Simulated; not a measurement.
# Structural relaxation of random alloy of the diamond Si-Ge line, x = 0.125 (64 atoms), part 2 of 2

Aim: bring random alloy of the diamond Si-Ge line, x = 0.125 (64 atoms) to a nearby minimum of the energy and see what moves.

Kohn-Sham DFT, PBE, PAW (set soft_2), plane waves.

The cell: 56 Si and 8 Ge. The host structure and its lattice constant were typed by rule, without a check against the phase diagram.

So far. Step 3 (Cell and atoms relaxed): The relaxation changed the energy by -10.9 meV/atom, and atoms moved by 0.042 Å r.m.s., 0.075 Å at most. Step 6 (Coarser k-mesh (Γ alone)): Forces differ from those of the single point at the relaxed geometry by 9.9 meV/Å r.m.s.; the energy by +105 meV/atom, the pressure by +0.67 GPa and the gap by +0.059 eV.

**7. Functional HSE06**

HSE06 mixes in a quarter of exact exchange at short range, which counters self-interaction, at a higher cost.

This step: Kohn-Sham DFT, HSE06, PAW (set soft_2), plane waves.

Input file input.yaml:

```yaml
crystal:
  lattice:
    - [11.00384, 0.00016, 0.00063]
    - [0.00016, 11.00243, -0.00143]
    - [0.00063, -0.00143, 11.00287]
  atoms:
    [... the 64 atom lines of step 5 ...]
kpoints:
  mp_grid: { grid: [1, 1, 1] }
hamiltonian:
  xc: hse06
scf:
  occupations: { method: fermi_dirac, width: 0.025 }
output:
  forces: true
  stress: true
  populations: true
  dos:
    method: { smearing: { sigma: 0.08 } }
    de: 0.05
    projected: { site_lists: { Ge: [Ge], Si: [Si] } }
  eigenvalues: true
```

Started as:

```
dft run input.yaml --threads 4 --pin off --max-ram 8192MiB --backend cpu --events-out ev --progress --plain --runs-dir out
```

The job ended after 2.8 min (4 threads of Arm Neoverse V1, shared host; peak memory 3.1 GiB; 11 min of CPU time).

The program notes that the exchange threshold is loose for the stress and the SCF threshold is loose for the stress.

Geometry and reference: those of the coarser k-mesh.

Forces differ from the reference by 20 meV/Å r.m.s.; the pressure by -1.7 GPa and the gap by +0.62 eV. It took 12 times the reference's time (shared host, so rough).

Read from the output:

```
free energy                                      : -69992.6331 eV
free energy per atom                             : -1093.6349 eV/atom
SCF cycles                                       : 19
pressure                                         : -1.055 GPa
r.m.s. force component                           : 0.02634 eV/Å
longest force                                    : 0.08354 eV/Å
Fermi energy                                     : 6.63 eV
gap (highest filled to lowest empty level) : 1.276 eV
spilling of the projection                       : 0.006848
```

Length of the force by element:

```csv
element,coordination,atoms,mean length of the force (eV/Å),spread,least,most
Ge,all,8,0.0339,0.0269,0.0038,0.0696
Si,all,56,0.0344,0.0304,0.0027,0.0835
```

Löwdin charges by element (they lack the spilled electrons, 0.036 e an atom on average):

```csv
element,coordination,atoms,mean charge (e),spread,least,most
Ge,all,8,-0.0375,0.0092,-0.0495,-0.0276
Si,all,56,0.0464,0.0118,0.0345,0.0763
```

Charge against the make-up of the first shell:

```csv
Ge neighbours of Si,atoms,mean charge (e)
0,33,0.038
1,18,0.055
2,5,0.074
```

Density of states as counts of states in windows of 1 eV (from the Fermi level), total and the larger projections:

```csv
from (eV),to (eV),total,Si p,Si s,Ge p
-14,-13,2.0,0.0,1.7,0.0
-13,-12,12.0,2.8,7.2,0.4
-12,-11,32.0,7.8,19.8,1.1
-11,-10,0.0,0.0,0.0,0.0
-10,-9,35.7,12.3,18.8,1.6
-9,-8,8.3,5.2,2.1,0.7
-8,-7,0.1,0.1,0.0,0.0
-7,-6,23.9,11.8,9.3,1.5
-6,-5,0.0,0.0,0.0,0.0
-5,-4,60.0,46.4,6.0,6.2
-4,-3,12.0,10.4,0.0,1.5
-3,-2,49.7,44.0,0.0,5.2
-2,-1,14.3,10.8,0.0,3.3
-1,0,6.0,4.8,0.0,1.0
0,1,12.5,5.9,3.3,0.6
1,2,19.5,8.9,7.0,1.2
2,3,31.3,18.6,5.4,2.4
3,4,28.7,13.6,3.4,1.9
```

The stored curve holds about 256 of the 336 electrons; the rest, give or take the few that broadening carries across the Fermi level, lie in deeper levels below its range.

The levels nearest the highest filled one (over half full), pooled over k-points and spins:

```csv
level less the highest filled one (eV),occupation
-1.26,2
-1.23,2
-1.18,2
-0.0055,2
-0.0029,2
0,2
1.28,0
1.28,0
1.33,0
1.34,0
1.38,0
1.40,0
```

**8. Functional r2SCAN (500 eV)**

The meta-GGA r2SCAN uses the kinetic energy density as well as the density and its gradient. Besides, the cutoff goes from 420 to 500 eV.

This step: Kohn-Sham DFT, r2SCAN, PAW (set soft_2), plane waves.

input.yaml, as its differences from that of step 7:

```diff
@@ -8,5 +8,5 @@
 kpoints:
-  mp_grid: { grid: [1, 1, 1] }
+  mp_grid: { grid: [2, 2, 2] }
 hamiltonian:
-  xc: hse06
+  xc: r2scan
 scf:
```

Run time: 3.9 min. Hardware: 4 threads; peak memory 5.8 GiB.

The program notes that it cut back its work space to fit the memory limit.

Geometry and reference: those of the single point at the relaxed geometry.

Forces differ from those of the single point at the relaxed geometry by 28 meV/Å r.m.s.; the pressure by -1.6 GPa and the gap by +0.19 eV. It took 3.9 min and 8 cycles; the reference's time can't be set against it, since the two runs asked for unlike analyses.

**9. Functional PBEsol**

PBEsol restores the gradient expansion of exchange for slowly varying densities and usually gives shorter bonds in solids than PBE.

This step: Kohn-Sham DFT, PBEsol, PAW (set soft_2), plane waves.

input.yaml, as its differences from that of step 8:

```diff
@@ -10,3 +10,3 @@
 hamiltonian:
-  xc: r2scan
+  xc: pbesol
 scf:
```

Run time: 1.9 min. Hardware: 4 threads; peak memory 6.6 GiB.

Geometry and reference: those of the single point at the relaxed geometry.

Forces differ from those of the single point at the relaxed geometry by 19 meV/Å r.m.s.; the pressure by -2.0 GPa and the gap by -0.10 eV.

**10. All settings compared**

Differences are against the single point at the relaxed geometry (Kohn-Sham DFT, PBE, PAW (set soft_2), plane waves), whose r.m.s. force component is 0.00319 eV/Å. Energies are set beside the reference only for runs with its functional, potentials and electron count. Times are for 4 threads of Arm Neoverse V1, shared host. The reference's time includes grids, which some other runs skip.

```csv
run,"Δ force, r.m.s. (meV/Å)",Δ energy (meV/atom),Δ pressure (GPa),Δ gap (eV),cycles,time,host memory (GiB)
reference,-,-,-,-,7,2 min,6.6
coarser k-mesh (Γ alone),9.90,105,0.673,0.0594,8,15 s,1.2
functional r2SCAN (500 eV),28.2,-,-1.59,0.186,8,3.9 min,5.8
functional PBEsol,18.8,-,-1.97,-0.103,8,1.9 min,6.6
```

**11. Outcome**

```
energy change in the relaxation                  : -10.94 meV/atom
r.m.s. displacement                              : 0.042 Å
largest displacement                             : 0.075 Å
free energy per atom                             : -1093.1972 eV/atom
density                                          : 2.685 g/cm³
pressure                                         : -0.003076 GPa
r.m.s. force component                           : 0.00319 eV/Å
gap (highest filled to lowest empty level) : 0.5964 eV
wall time of the 7 DFT runs                      : 15 min
```

What this shows: Relaxation lowers the energy by 10.9 meV/atom and moves atoms by 0.042 Å r.m.s.; the r.m.s. force component goes from 0.35 to 0.0032 eV/Å. Displacements are taken in the final cell, so they leave out its strain. By the final cutoffs no bond was broken or made. The cell shrank by 0.2 % in volume. From the first step to the last the energy fell by 0.700 eV, across changes of basis, and the largest move was 0.07 Å (Si24). The Si-Ge bonds go from 2.382 Å (spread 0.031) to 2.412 Å (spread 0.005). With the cutoffs above, all Ge atoms have 4 and all Si atoms have 4 bonded neighbours. The highest filled and lowest empty levels differ by 0.596 eV (on the run's k-points); a semilocal functional tends to put such gaps too low.

Among the changes of functional, dispersion, potentials or spin set against this reference, functional r2SCAN (500 eV) moves the forces most, by 28 meV/Å r.m.s.

[Logs are printed without paths, hosts, clocks, repeated set-up lines and the standing remarks that a program may print on its own settings, such as how far it seeks lower states.]

[Hosts, paths, dates, database ids (printed as entryN), source tags and the programs' standing remarks are cut or masked in the printed files.]
